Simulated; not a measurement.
**NaF (model cell, started as zinc blende): phonons and vibrational spectra**

How does NaF (model cell, started as zinc blende) vibrate, and is this structure a minimum?

Program: an electronic-structure code. Level of theory: DFT PBEsol, scalar-relativistic, plane waves, PAW; PAW set soft_1. Results are calculated unless marked as measured.

The structure was built from a prototype and need not be the compound's stable phase.

## 1. The structure

It takes space group F-43m (No. 216, cubic). The conventional cell has a = 5.101 Å, b = 5.101 Å, c = 5.101 Å, α = 90.00°, β = 90.00°, γ = 90.00°. Nearest to Na lie 4 F at 2.21 Å. F has 4 Na at 2.21 Å nearest. Farther neighbours and most contacts between anions are not listed.

## 2. Relaxation

Harmonic phonons are second derivatives at a point where the forces vanish, and they are wanted at zero stress, so atoms and cell are relaxed first.

Contents of input.yaml:

```yaml
crystal:
  lattice:
    - [0.0, 2.55073, 2.55073]
    - [2.55073, 0.0, 2.55073]
    - [2.55073, 2.55073, 0.0]
  atoms:
    - { symbol: Na, position: [0.0, 0.0, 0.0] }
    - { symbol: F, position: [0.25, 0.25, 0.25] }
kpoints:
  mp_grid: { grid: [8, 8, 8] }
hamiltonian:
  xc: pbesol
  pseudopotentials: { kind: paw, paw: { folder: soft_1 }, xc_functional: pbe }
scf:
  occupations: { method: gaussian, width: 0.02 }
output:
  forces: true
  stress: true
  eigenvalues: true
relax:
  adjacent_minimum: "off"
  f_tol: 0.005
  max_steps: 80
  cell: { stress_tol: 0.05 }
```

The run is started by

```
dft run input.yaml --threads 4 --pin off --max-ram 10240MiB --backend cpu --events-out ev --progress --plain --runs-dir out
```

Numbers of over 12 decimals in the logs are rounded to 6 here.

Log:

```text
Engine: dft, x86_64-unknown-linux-gnu
Pseudopotentials: kind: paw
Pseudopotential: Na, paw, valence charge 9, recommended cutoff 420 eV (normal), soft_1/Na.paw
Pseudopotential: F, paw, valence charge 7, recommended cutoff 420 eV (normal), soft_1/F.paw
Functional definition: PBEsol
  exchange = pbesol_x
  correlation = pbesol_c
Crystal: 2 atoms, lattice volume = 33.191 Å³
Basis set: ecut = 420 eV, 645 PW (Γ), exchange–correlation on 50×50×50 points (8 copies of the dense FFT grid, shifted against one another)
Bands: 12, of which v1, the nominal top of the filled ones, is band 8 counted from 1 (7 counted from 0)
Symmetry: 24 space group operations
Space group: F-43m (ITA 216), of the structure as read, at distance tolerance 3.2e-5 Å
k-points: 29 of 512 (time reversal used)
Non-local potential: Na, projectors of the file, l = 0: 3, l = 1: 2, l = 2: 1
Non-local potential: F, projectors of the file, l = 0: 2, l = 1: 2, l = 2: 1
PAW form: soft (Blöchl's): semilocal exchange-correlation on the pseudo side does not see the compensation charge
PAW frozen core: Na, regenerated for the run's functional, and the local potential with it (the file was generated under x = pbe(κ = 0.804, μ = 0.219515), c = pbe(β = 0.066725))
PAW frozen core: F, regenerated for the run's functional, and the local potential with it (the file was generated under x = pbe(κ = 0.804, μ = 0.219515), c = pbe(β = 0.066725))
PAW one-centre angular grid: Na, 110 points (default); XC on 64 Gauss nodes
PAW one-centre angular grid: F, 110 points (default); XC on 64 Gauss nodes
Initial density: superposition of atomic densities (chi_scale 0.1, normalization cell, long waves kept (reshape's long-wave potential 0.00 eV rms))
Initial wavefunctions: pseudopotential atomic-orbital guess
Functional: x = pbesol(κ = 0.804, μ = 0.123457), c = pbesol(β = 0.046)
SCF iter   1: F=—  HF=-2281.398367 eV  |F-HF|=—  |Δ(HF+E_count)|=         —  Δρ=1.82e-1  dr2=7.86e0  ethr=3.10e-3  ⟨swp⟩=6.0  Hψ=2104  notcnv=0
preconditioner: auto → none  [insulator: Δε(μ)=2.393 eV  Ē_g=11.111 eV  σ=0.020 eV  W_gap=1.00  n_scr=8 (ndim 8)  ℏωp=15.8 eV  f_vac=0.000  D(μ)=0.00/eV (n_scr^D=0)  ε∞_Penn≈3.0]
SCF iter   2: F=—  HF=-2278.901627 eV  |F-HF|=—  |Δ(HF+E_count)|=    2.50e0  Δρ=4.05e-2  dr2=5.94e-1  ethr=3.10e-3  ⟨swp⟩=3.1  Hψ=1048  notcnv=0
SCF iter   3: F=—  HF=-2278.721549 eV  |F-HF|=—  |Δ(HF+E_count)|=   1.80e-1  Δρ=8.65e-3  dr2=2.17e-2  ethr=3.10e-3  ⟨swp⟩=3.1  Hψ=660  notcnv=0
SCF iter   4: F=—  HF=-2278.716654 eV  |F-HF|=—  |Δ(HF+E_count)|=   4.89e-3  Δρ=7.46e-4  dr2=2.00e-4  ethr=1.36e-4  ⟨swp⟩=2.8  Hψ=734  notcnv=0
SCF iter   5: F=—  HF=-2278.716686 eV  |F-HF|=—  |Δ(HF+E_count)|=   3.12e-5  Δρ=2.09e-4  dr2=1.41e-5  ethr=1.25e-6  ⟨swp⟩=2.1  Hψ=561  notcnv=0
SCF iter   6: F=—  HF=-2278.716933 eV  |F-HF|=—  |Δ(HF+E_count)|=   2.47e-4  Δρ=1.49e-4  dr2=6.61e-6  ethr=8.81e-8  ⟨swp⟩=2.0  Hψ=545  notcnv=0
SCF iter   7: F=—  HF=-2278.716932 eV  |F-HF|=—  |Δ(HF+E_count)|=   7.89e-7  Δρ=1.92e-5  dr2=1.31e-7  ethr=4.13e-8  ⟨swp⟩=2.0  Hψ=441  notcnv=0
SCF iter   8: F=-2278.716932 eV  HF=-2278.716932 eV  |F-HF|=1.71e-10  |Δ(HF+E_count)|=   4.24e-8  Δρ=1.02e-6  dr2=3.48e-10  ethr=6.25e-10  ⟨swp⟩=6.7  Hψ=1812  notcnv=0
SCF 1 converged in 8 iterations: F = -2278.716932 eV  dr2 = 3.48e-10
  greatest PAW one-centre occupation: 0.999 electrons in one spin orbital (limit 2), on the Na atom at site 0 (counted from 0), in its partial waves of l = 0
relax step   1: F+E_penalty+E_count = -2278.71693214 eV  Δ(F+E_penalty+E_count) = +0.000e0 eV  max|allowed force component| = 4.510e-17 eV/Å  Δτ_max = 0.0000 Å  P = -0.217 GPa  Ω = 33.191 Å³  (8 SCF iters, dr2 threshold 1.00e-7 eV, accepted)
Crystal: 2 atoms, lattice volume = 33.123 Å³
Initial density: handed on by an earlier stage of this run
Initial wavefunctions: those handed on with the density
iter 1 solved again at ethr=7.19e-8 eV; its pass at ethr=3.10e-3 eV (dr2=1.15e-5 eV) is discarded
SCF iter   1: F=—  HF=-2278.716871 eV  |F-HF|=—  |Δ(HF+E_count)|=         —  Δρ=1.84e-4  dr2=1.17e-5  ethr=7.19e-8  ⟨swp⟩=2.0  Hψ=2495  notcnv=0
preconditioner: auto → none  [insulator: Δε(μ)=5.513 eV  Ē_g=24.350 eV  σ=0.020 eV  W_gap=1.00  n_scr=8 (ndim 8)  ℏωp=24.1 eV  f_vac=0.332  D(μ)=0.00/eV (n_scr^D=0)  ε∞_Penn≈2.0]
SCF iter   2: F=—  HF=-2278.717105 eV  |F-HF|=—  |Δ(HF+E_count)|=   2.34e-4  Δρ=1.44e-4  dr2=3.26e-6  ethr=7.19e-8  ⟨swp⟩=2.0  Hψ=551  notcnv=0
SCF iter   3: F=—  HF=-2278.717104 eV  |F-HF|=—  |Δ(HF+E_count)|=   6.20e-7  Δρ=3.77e-5  dr2=3.35e-7  ethr=2.04e-8  ⟨swp⟩=2.0  Hψ=436  notcnv=0
SCF iter   4: F=-2278.717104 eV  HF=-2278.717104 eV  |F-HF|=1.83e-8  |Δ(HF+E_count)|=   3.02e-8  Δρ=1.27e-5  dr2=3.50e-8  ethr=7.37e-10  ⟨swp⟩=5.1  Hψ=1626  notcnv=0
SCF 2 converged in 4 iterations: F = -2278.717104 eV  dr2 = 3.50e-8
relax step   2: F+E_penalty+E_count = -2278.71710429 eV  Δ(F+E_penalty+E_count) = -1.721e-4 eV  max|allowed force component| = 1.908e-17 eV/Å  Δτ_max = 0.0000 Å  P = -0.142 GPa  Ω = 33.123 Å³  energy of the carried Pulay correction = +9.532e-5 eV  (4 SCF iters, dr2 threshold 1.18e-7 eV, accepted)
Crystal: 2 atoms, lattice volume = 32.994 Å³
iter 1 solved again at ethr=2.51e-7 eV; its pass at ethr=3.10e-3 eV (dr2=4.02e-5 eV) is discarded
SCF iter   1: F=—  HF=-2278.717118 eV  |F-HF|=—  |Δ(HF+E_count)|=         —  Δρ=3.43e-4  dr2=4.08e-5  ethr=2.51e-7  ⟨swp⟩=2.0  Hψ=2495  notcnv=0
preconditioner: auto → none  [insulator: Δε(μ)=5.519 eV  Ē_g=24.373 eV  σ=0.020 eV  W_gap=1.00  n_scr=8 (ndim 8)  ℏωp=24.2 eV  f_vac=0.332  D(μ)=0.00/eV (n_scr^D=0)  ε∞_Penn≈2.0]
SCF iter   2: F=—  HF=-2278.717342 eV  |F-HF|=—  |Δ(HF+E_count)|=   2.24e-4  Δρ=2.58e-4  dr2=1.04e-5  ethr=2.51e-7  ⟨swp⟩=2.0  Hψ=526  notcnv=0
SCF iter   3: F=—  HF=-2278.717340 eV  |F-HF|=—  |Δ(HF+E_count)|=   1.69e-6  Δρ=7.28e-5  dr2=1.28e-6  ethr=6.52e-8  ⟨swp⟩=2.0  Hψ=436  notcnv=0
SCF iter   4: F=—  HF=-2278.717340 eV  |F-HF|=—  |Δ(HF+E_count)|=   1.38e-7  Δρ=2.58e-5  dr2=1.61e-7  ethr=8.02e-9  ⟨swp⟩=1.6  Hψ=382  notcnv=0
SCF iter   5: F=-2278.717340 eV  HF=-2278.717340 eV  |F-HF|=9.39e-9  |Δ(HF+E_count)|=   9.69e-8  Δρ=3.76e-6  dr2=5.00e-9  ethr=3.15e-10  ⟨swp⟩=6.0  Hψ=1699  notcnv=0
SCF 3 converged in 5 iterations: F = -2278.717340 eV  dr2 = 5.00e-9
relax step   3: F+E_penalty+E_count = -2278.71734042 eV  Δ(F+E_penalty+E_count) = -2.361e-4 eV  max|allowed force component| = 1.850e-17 eV/Å  Δτ_max = 0.0000 Å  P = +0.001 GPa  Ω = 32.994 Å³  energy of the carried Pulay correction = +2.748e-4 eV  (5 SCF iters, dr2 threshold 5.04e-8 eV, accepted)
Initial wavefunctions: pseudopotential atomic-orbital guess (no wavefunctions were taken with the density)
iter 1 solved again at ethr=1.12e-7 eV; its pass at ethr=3.10e-3 eV (dr2=1.79e-5 eV) is discarded
SCF iter   1: F=—  HF=-2278.716876 eV  |F-HF|=—  |Δ(HF+E_count)|=         —  Δρ=3.90e-5  dr2=1.05e-7  ethr=1.12e-7  ⟨swp⟩=4.4  Hψ=3165  notcnv=0
preconditioner: auto → none  [insulator: Δε(μ)=5.530 eV  Ē_g=24.372 eV  σ=0.020 eV  W_gap=1.00  n_scr=8 (ndim 8)  ℏωp=24.2 eV  f_vac=0.332  D(μ)=0.00/eV (n_scr^D=0)  ε∞_Penn≈2.0]
SCF iter   2: F=—  HF=-2278.717111 eV  |F-HF|=—  |Δ(HF+E_count)|=   2.36e-4  Δρ=2.22e-5  dr2=1.16e-7  ethr=6.55e-10  ⟨swp⟩=2.0  Hψ=580  notcnv=0
SCF iter   3: F=—  HF=-2278.717111 eV  |F-HF|=—  |Δ(HF+E_count)|=   2.02e-8  Δρ=1.06e-5  dr2=8.83e-9  ethr=6.55e-10  ⟨swp⟩=2.0  Hψ=429  notcnv=0
SCF iter   4: F=—  HF=-2278.717111 eV  |F-HF|=—  |Δ(HF+E_count)|=   1.09e-8  Δρ=3.96e-6  dr2=3.27e-9  ethr=5.52e-11  ⟨swp⟩=2.8  Hψ=534  notcnv=0
SCF iter   5: F=—  HF=-2278.717111 eV  |F-HF|=—  |Δ(HF+E_count)|=  5.66e-10  Δρ=1.28e-6  dr2=3.43e-10  ethr=2.04e-11  ⟨swp⟩=2.5  Hψ=449  notcnv=0
SCF iter   6: F=—  HF=-2278.717111 eV  |F-HF|=—  |Δ(HF+E_count)|=  3.55e-11  Δρ=5.11e-7  dr2=5.01e-11  ethr=2.14e-12  ⟨swp⟩=2.0  Hψ=418  notcnv=0
SCF iter   7: F=-2278.717111 eV  HF=-2278.717111 eV  |F-HF|=4.55e-13  |Δ(HF+E_count)|=  3.14e-11  Δρ=6.39e-8  dr2=7.81e-13  ethr=1.00e-12  ⟨swp⟩=5.9  Hψ=1358  notcnv=0
SCF 4 converged in 7 iterations: F = -2278.717111 eV  dr2 = 7.81e-13
relax step   4: F+E_penalty+E_count = -2278.71711138 eV  Δ(F+E_penalty+E_count) = +2.290e-4 eV  max|allowed force component| = 2.429e-17 eV/Å  Δτ_max = 0.0000 Å  P = -0.017 GPa  Ω = 32.994 Å³  stress off target by 1.68e-2 GPa  SCF on the basis re-selected at this cell (its energy is not comparable with the rows above)  (7 SCF iters)
basis re-selected at this cell: Δ(F+E_penalty+E_count) = +2.290e-4 eV, ΔP = -0.018 GPa vs the last step (what re-selecting the basis moved, of the pressure what is left beyond the Pulay correction that the steps carried, after the strain that the cell walked since its last selection, with what the two solves' SCF thresholds leave and, on support functions, any second-order correction that the steps lacked; it is no m [...]
SCF converged after 7 iterations
Free energy (F): -2278.717111 eV
Harris-Foulkes:  -2278.717111 eV  (|F-HF|=4.55e-13)
Internal energy: -2278.717111 eV  (E = F + TS)
E sigma→0 (E₀):  -2278.717111 eV
Fermi energy:    1.524895 eV
--- Per-component energies (eV) ---
  E_band       = -264.746000
  E_kinetic    = 311.818953
  E_local      = -2126.523052  (includes V_loc(G=0)·N_el)
  E_nonlocal   = 366.430986
  E_hartree    = 749.789023
  E_xc         = -113.175740
  E_vxc        = -146.133090  (∫ρ·V_xc dr)
  E_paw        = -481.397397  (= ΣΔE_a)
  E_vpaw       = -169.918471  (= ΣTr[D̂ρ^β])
  E_aug_tail   = 0.000610  (compensation charges beyond the density's cutoff)
  E_ewald      = -985.757631
  E_core_change = 0.097136  (= ΣΔE_core)
  E_smearing   = -0.000000  (= −TS)
  E_closure    = -0.000000  (closes the sum)
  Σ components = -2278.717111   (vs F -2278.717111, Δ=0.00e0)
--- Forces (eV/Å), atoms counted from 1 ---
  atom   1  Na     0.00000000     0.00000000    -0.00000000
  atom   2  F     -0.00000000    -0.00000000     0.00000000
  max |Σ_I F_I| component: 3.01e-17 eV/Å
--- Stress (GPa, compression-positive) ---
       -0.016826      -0.000000      -0.000000
       -0.000000      -0.016826       0.000000
       -0.000000       0.000000      -0.016826
  P = ⅓ Tr σ = -0.0168 GPa (-0.168 kbar)
--- Band table (eV; the first three rows and the last of 29) ---
  k-point 0: bands = [... 4 lower, -19.8348, -1.2404, -1.2404, -1.2404, 4.2901, 17.8591, 17.8591, 17.8591]
  k-point 1: bands = [... 4 lower, -19.6489, -1.3991, -1.2458, -1.2458, 4.7072, 16.0134, 17.4683, 17.4683]
  k-point 2: bands = [... 4 lower, -19.4326, -1.7203, -1.2592, -1.2592, 5.7812, 13.4599, 16.6323, 16.6323]
  k-point 28: bands = [... 4 lower, -19.1083, -1.7160, -1.6939, -1.4351, 9.2497, 10.7257, 13.2000, 13.5159]
--- Relaxed structure (3 steps of the walk, 3 accepted, 1 SCFs on fresh bases) ---
  F+E_penalty+E_count = -2278.71711138 eV   max|allowed force component| = 2.429e-17 eV/Å   (the final SCF, on the basis selected at the relaxed cell)
  cell:  # Å, volume = 32.9940 Å³
    - [0, 2.545668, 2.545668]
    - [2.545668, 0, 2.545668]
    - [2.545668, 2.545668, 0]
  atoms:
    - { symbol: Na, position: [0, 0, 0] }
    - { symbol: F, position: [0.25, 0.25, 0.25] }
```

Wall time 2.1 s (4 threads of Intel Xeon Platinum 8488C (Sapphire Rapids), shared host); peak memory 0.44 GiB.

Step by step:

| step | energy less that of the first step (eV) | largest force component (eV/Å) | pressure (GPa) | volume (Å³) |
| --- | --- | --- | --- | --- |
| 1 | 0.0000 | 0.0000 | -0.22 | 33.19 |
| 2 | -0.0002 | 0.0000 | -0.14 | 33.12 |
| 3 | -0.0004 | 0.0000 | 0.00 | 32.99 |
| 4* | -0.0002 | 0.0000 | -0.02 | 32.99 |

Relaxation steps marked * repeat the geometry before them on a plane-wave basis chosen anew for their cell, so energy and pressure can jump there.

The run keeps the 24 symmetry operations that it works with, so distortions that break them were not tested.

| conventional cell, symmetrised | before | after | change |
| --- | --- | --- | --- |
| a (Å) | 5.101 | 5.091 | -0.2 % |
| b (Å) | 5.101 | 5.091 | -0.2 % |
| c (Å) | 5.101 | 5.091 | -0.2 % |
| volume (Å³/atom) | 16.60 | 16.50 | -0.6 % |

Final coordinates:

```
Na F
1.0
     0.00000    2.54567    2.54567
     2.54567    0.00000    2.54567
     2.54567    2.54567    0.00000
Na F
1 1
Direct
  0.00000 0.00000 0.00000
  0.25000 0.25000 0.25000
```

Numbers from this step:

* pressure: -0.01683 GPa
* gap on the k-mesh: 5.530 eV
* volume per atom: 16.50 Å³
* direct gap on mesh: 5.530 eV

In this step the volume went from 16.60 to 16.50 Å³/atom.

## 3. Relaxing to small forces for the phonons

Phonons need a cell at rest on their own settings, so the relaxation is repeated with tight tolerances on forces and stress on the k mesh and occupations of the first response run.

input.yaml, the sections that differ from step 2:

```yaml
crystal:
  lattice:
    - [0.0, 2.5456681694, 2.5456681694]
    - [2.5456681694, 0.0, 2.5456681694]
    - [2.5456681694, 2.5456681694, 0.0]
  atoms:
    - { symbol: Na, position: [0.0, 0.0, 0.0] }
    - { symbol: F, position: [0.25, 0.25, 0.25] }
scf:
  occupations: { method: fixed }
relax:
  adjacent_minimum: "off"
  f_tol: 0.001
  max_steps: 60
  cell: { stress_tol: 0.01 }
# kpoints, hamiltonian, output: as in step 2
```

Log:

```text
[...]
Crystal: 2 atoms, lattice volume = 32.994 Å³
Basis set: ecut = 420 eV, 645 PW (Γ), exchange–correlation on 50×50×50 points (8 copies of the dense FFT grid, shifted against one another)
Bands: 12, of which v1, the nominal top of the filled ones, is band 8 counted from 1 (7 counted from 0)
Symmetry: 24 space group operations
[...]
k-points: 29 of 512 (time reversal used)
[...]
k-point 28: bands = [... 4 lower, -19.1045, -1.7139, -1.6916, -1.4327, 9.2542, 10.7307, 13.2079, 13.5232]
--- Relaxed structure (3 steps of the walk, 3 accepted, 1 SCFs on fresh bases) ---
[...]
cell:  # Å, volume = 32.9773 Å³
    - [0, 2.545237, 2.545237]
    - [2.545237, 0, 2.545237]
    - [2.545237, 2.545237, 0]
  atoms:
    - { symbol: Na, position: [0, 0, 0] }
    - { symbol: F, position: [0.250000, 0.250000, 0.250000] }
[key lines of the parts left out:]
SCF converged after 8 iterations
Free energy (F): -2278.717094 eV
Fermi energy:    -1.237913 eV
P = ⅓ Tr σ = 0.0002 GPa (0.002 kbar)
```

Wall time 1.9 s (4 threads); peak memory 0.43 GiB.

Little changed from the start: no atom moved by 0.005 Å and no cell edge by 0.1 %.

Numbers from this step:

| Property | Result |
| --- | --- |
| pressure | 1.79e-4 GPa |
| gap on the k-mesh | 5.532 eV |
| volume per atom | 16.49 Å³ |
| direct gap on mesh | 5.532 eV |

The forces vanish by symmetry and the pressure is 0.000 GPa, within the tolerances set. The cell now holds 16.49 Å³/atom.

(Continued in part 2 of 3.)

[Logs are printed without paths, hosts, clocks, repeated set-up lines and the standing remarks that a program may print on its own settings, such as how far it seeks lower states.]

[Hosts, paths, dates, database ids (printed as entryN), source tags and the programs' standing remarks are cut or masked in the printed files.]
